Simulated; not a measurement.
# LiTiO2 in a distorted alpha-NaFeO2 structure: screened interactions by constrained RPA, part 2 of 2

Aim: the screened on-site interactions of Ti in LiTiO2 in a distorted alpha-NaFeO2 structure, for one or more choices of the target bands.

PBE, without spin polarisation; plane waves, no spin–orbit coupling.

So far. Step 3 (Target: d shell, bands v1 to c4 (loose bound)): On average 81 % of these bands' weight lies on the d shell and 14 % on ligand p.

## Step 4: Target: d shell, bands v1 to c4 (sum over bands, screening cutoff 68 eV, 20 empty bands)

The whole shell is the model, so no transition inside it screens. The screening is summed over a limited number of empty bands, which is cheaper and leaves a tail out.

The input, input.yaml:

```yaml
crystal:
  lattice:
    - [1.473347057, 0.85063732, 4.867898191]
    - [-1.467756318, 0.867433926, 4.863311636]
    - [0.017341657, -1.704831222, 4.863311636]
  atoms:
    - { symbol: Li, position: [0.0, 0.0, 0.0] }
    - { symbol: Ti, position: [0.5, 0.5, 0.5] }
    - { symbol: O, position: [0.251587361, 0.24340848, 0.24340848] }
    - { symbol: O, position: [0.748412639, 0.75659152, 0.75659152] }
kpoints:
  mp_grid: { grid: [6, 6, 6] }
hamiltonian:
  xc: pbe
scf:
  occupations: { method: fermi_dirac, width: 0.1 }
  n_extra_bands: 16
output:
  eigenvalues: true
  crpa:
    kmesh: [6, 6, 6]
    target_bands: [v1, c4]
    projections: [{ species: Ti, l: d }]
    accuracy: sum_over_states
    n_empty_bands: 20
    ecut_chi: 68
magnetization:
  spin_polarized: false
```

Launch:

```sh
> dft run input.yaml --threads 4 --pin off --max-ram 8192MiB --backend cpu --events-out ev --progress --plain --runs-dir out
```

Numbers of over 12 decimals in the logs are rounded to 6 here.

Output:

```text
[...]
Crystal: 4 atoms, lattice volume = 36.682 Å³
Basis set: ecut = 420 eV, 703 PW (Γ)
Bands: 30, of which v1, the nominal top of the filled ones, is band 14 counted from 1 (13 counted from 0)
Symmetry: 4 space group operations
[...]
k-points: 68 of 216
[...]
χ-basis size per q: N_G = 36..52
[...]
U and J over all bands: no bound (output.crpa.accuracy: sum_over_states); those below are of the sums over the bands read on the sphere of ecut_chi, with what the atoms add
[...]
screened: U = 4.6612 eV, U' = 3.7622 eV, J = 0.4537 eV
      screened d-shell averages: U_bar = F0 = 3.9420 eV, J_bar = 0.6335 eV
      bare: V = 15.8390 eV, V' = 14.7846 eV, J = 0.5353 eV
      bare d-shell averages: V_bar = F0 = 14.9955 eV, J_bar = 0.7462 eV
[...]
[key lines of the parts left out:]
SCF converged after 6 iterations
Free energy (F): -3844.714674 eV
Fermi energy:    11.823300 eV
```

It took 1.9 min on 4 threads of Intel Xeon at 2.70GHz, shared host; peak memory 0.55 GiB; 6.2 min of CPU time.

On average 81 % of these bands' weight lies on the d shell and 14 % on ligand p.

crpa.toml:

```text
format = "dft-crpa/5"
scheme = "band"
gauge = "projected_orbitals"
pair_densities = "all_electron"
channels = "unpolarised"
target_bands = [14, 18] # 1-based inclusive; [v1, c4]
n_wann = 5
kmesh = [6, 6, 6]
coulomb_singularity = "probe_charge" # how the value at q + G = 0 is made
n_bands = 34 # of the sum over states
n_bands_solved = 39 # n_bands and the guard bands above it
multiplets_cut = [] # where n_bands ends inside a multiplet, whose members the sum reads at an even weight
ecut_chi_ev = 68.0 # of the sum over states
n_g_chi_min = 36 # of the sum over states
n_g_chi_max = 52 # of the sum over states
occupation_method = "tetrahedron_uncorrected" # the fill of the pass's bands
window_electrons = 1.0000000000000027
eps_inv_head = 0.23982867965949764 # over all bands where the run has bounds, under no bound itself
head_ev = 0.38877392194900584 # what the value at q + G = 0 adds to the screened u_ev, u_prime_ev and u_bar_ev
gauge_min_gram_eig = 0.6552216982939049
accuracy = "sum_over_states" # no bound

[[shells]]
site = 1 # counted from 0, as a deck's `site` is
l = "d"
label = "3D" # of the pseudo-atomic shell
wannier_functions = [1, 2, 3, 4, 5] # counted from 1, as the tensor files' indices are
mr = [1, 2, 3, 4, 5] # each function's real harmonic by wannier90's number, 1 to 2l+1, in the order of wannier_functions

[shells.screened]
u_ev = 4.661224068678264
u_prime_ev = 3.7622130868752515
j_ev = 0.45366603976638487
u_bar_ev = 3.942015283235854
j_bar_ev = 0.6334682361269873

[shells.bare]
v_ev = 15.838992758460057
v_prime_ev = 14.78458686290943
j_ev = 0.5353440706138369
v_bar_ev = 14.995468042019557
j_bar_ev = 0.7462252497239623
```

```
shell  U (eV)  U′ (eV)  J (eV)  bare U (eV)  bare J (eV)
Ti2 d    4.66     3.76    0.45        15.84         0.54
```

## Step 5: Target: tried as d shell, bands v1 to c4 (tighter bound)

This window is tried by its count of bands; whether the orbitals span it shows in the run. The bound on the screening is tightened.

input.yaml: that of step 4 with these lines changed.

```diff
@@ -23,5 +23,3 @@
     projections: [{ species: Ti, l: d }]
-    accuracy: sum_over_states
-    n_empty_bands: 20
-    ecut_chi: 68
+    accuracy: medium
 magnetization:
```

Output:

```text
scf.n_extra_bands = 16 over 14 filled bands (N_el = 27.0): the run solves 30 bands
Engine: dft, x86_64-unknown-linux-gnu
Pseudopotentials: kind: paw
Pseudopotential: Li, paw, valence charge 3, recommended cutoff 420 eV (normal), Li.paw
Pseudopotential: Ti, paw, valence charge 12, recommended cutoff 420 eV (normal), Ti.paw
Pseudopotential: O, paw, valence charge 6, recommended cutoff 420 eV (normal), O.paw
Functional definition: PBE
  parameter kappa = 0.804
  parameter beta = 0.066725
  exchange = pbe_x(kappa = kappa, mu = beta*pi^2/3)
[...]
NSCF: frozen V_eff on 68 k-points
NSCF: frozen V_eff on 216 k-points
cRPA screening: q 1/216
cRPA screening: q 2/216
cRPA screening: q 6/216 (q-point 3)
cRPA screening: q 10/216 (q-point 4)
cRPA screening: q 12/216 (q-point 8)
cRPA screening: q 14/216 (q-point 9)
cRPA screening: q 18/216 (q-point 10)
cRPA screening: q 22/216 (q-point 11)
cRPA screening: q 26/216 (q-point 12)
cRPA screening: q 28/216 (q-point 15)
[...]
cRPA screening: q 37/216
[...]
cRPA screening: q 109/216 (q-point 73)
cRPA screening: q 111/216 (q-point 74)
cRPA screening: q 115/216 (q-point 75)
cRPA screening: q 119/216 (q-point 76)
```

The job ended after 32 min (4 threads; peak memory 0.67 GiB).

The run was stopped unfinished when the time set aside for it ran out, so what it printed is not taken as a result.

## Step 6: Target: tried as d shell with ligand p, bands v7 to c4 (loose bound)

This window is tried by its count of bands; whether the orbitals span it shows in the run. The screening is solved for all empty bands at once, to a loose bound.

input.yaml: that of step 5 with these lines changed.

```diff
@@ -21,5 +21,5 @@
     kmesh: [6, 6, 6]
-    target_bands: [v1, c4]
-    projections: [{ species: Ti, l: d }]
-    accuracy: medium
+    target_bands: [v7, c4]
+    projections: [{ species: Ti, l: d }, { species: O, l: p }]
+    accuracy: low
 magnetization:
```

Output:

```text
scf.n_extra_bands = 16 over 14 filled bands (N_el = 27.0): the run solves 30 bands
Engine: dft, x86_64-unknown-linux-gnu
Pseudopotentials: kind: paw
Pseudopotential: Li, paw, valence charge 3, recommended cutoff 420 eV (normal), Li.paw
Pseudopotential: Ti, paw, valence charge 12, recommended cutoff 420 eV (normal), Ti.paw
Pseudopotential: O, paw, valence charge 6, recommended cutoff 420 eV (normal), O.paw
Functional definition: PBE
  parameter kappa = 0.804
  parameter beta = 0.066725
  exchange = pbe_x(kappa = kappa, mu = beta*pi^2/3)
[...]
NSCF: frozen V_eff on 68 k-points
NSCF: frozen V_eff on 216 k-points
cRPA screening: q 1/216
cRPA screening: q 2/216
cRPA screening: q 6/216 (q-point 3)
cRPA screening: q 10/216 (q-point 4)
cRPA screening: q 12/216 (q-point 8)
cRPA screening: q 14/216 (q-point 9)
cRPA screening: q 18/216 (q-point 10)
cRPA screening: q 22/216 (q-point 11)
cRPA screening: q 26/216 (q-point 12)
cRPA screening: q 28/216 (q-point 15)
[...]
cRPA screening: q 37/216
[...]
cRPA screening: q 55/216 (q-point 42)
cRPA screening: q 59/216 (q-point 44)
cRPA screening: q 61/216 (q-point 45)
cRPA screening: q 65/216 (q-point 46)
```

Run time: 16 min. Hardware: 4 threads; peak memory 0.72 GiB.

The run was stopped unfinished when the time set aside for it ran out, so what it printed is not taken as a result.

## Step 7: Side by side

```
 target                                                settings  U(Ti) (eV)  J (eV)  U over bare U  CPU time
d shell                                             loose bound        4.51    0.41           0.28     1.5 h
d shell  sum over bands, screening cutoff 68 eV, 20 empty bands        4.66    0.45           0.29   6.2 min
```

## Step 8: What came out

```
U(Ti), d shell : 4.51 eV
J(Ti), d shell : 0.410 eV
```

What this shows: For Ti in LiTiO2 in a distorted alpha-NaFeO2 structure the d shell model has U = 4.51 eV and J = 0.41 eV. In the d shell model screening cuts U from 15.8 to 4.51 eV, while J keeps 77 % of its bare value, since exchange moves no net charge and is hard to screen. The plain sum over bands gives 4.66 eV, +3 % from the bounded value, at 0.067 times its CPU time. The open shell is treated without spin polarisation, as is usual for a model's starting point; a magnetic state would screen otherwise. The values are static and belong to projected orbitals on a coarse mesh, with which they are not converged; they are not the U of linear response. The cell was built from a prototype and relaxed; a distortion that needs a larger cell, or another structure that the compound may prefer, is not captured.

[Logs and program files are shortened in this print: banners, set-up blocks, solver, clock and traceback lines can be left out without a mark of their own.]

[Logs are printed without paths, hosts, clocks, repeated set-up lines and the standing remarks that a program may print on its own settings, such as how far it seeks lower states.]

[Hosts, paths, dates, database ids (printed as entryN), source tags and the programs' standing remarks are cut or masked in the printed files.]

[Where a cell is said to come from a database of computed structures, the database is the Materials Project.]
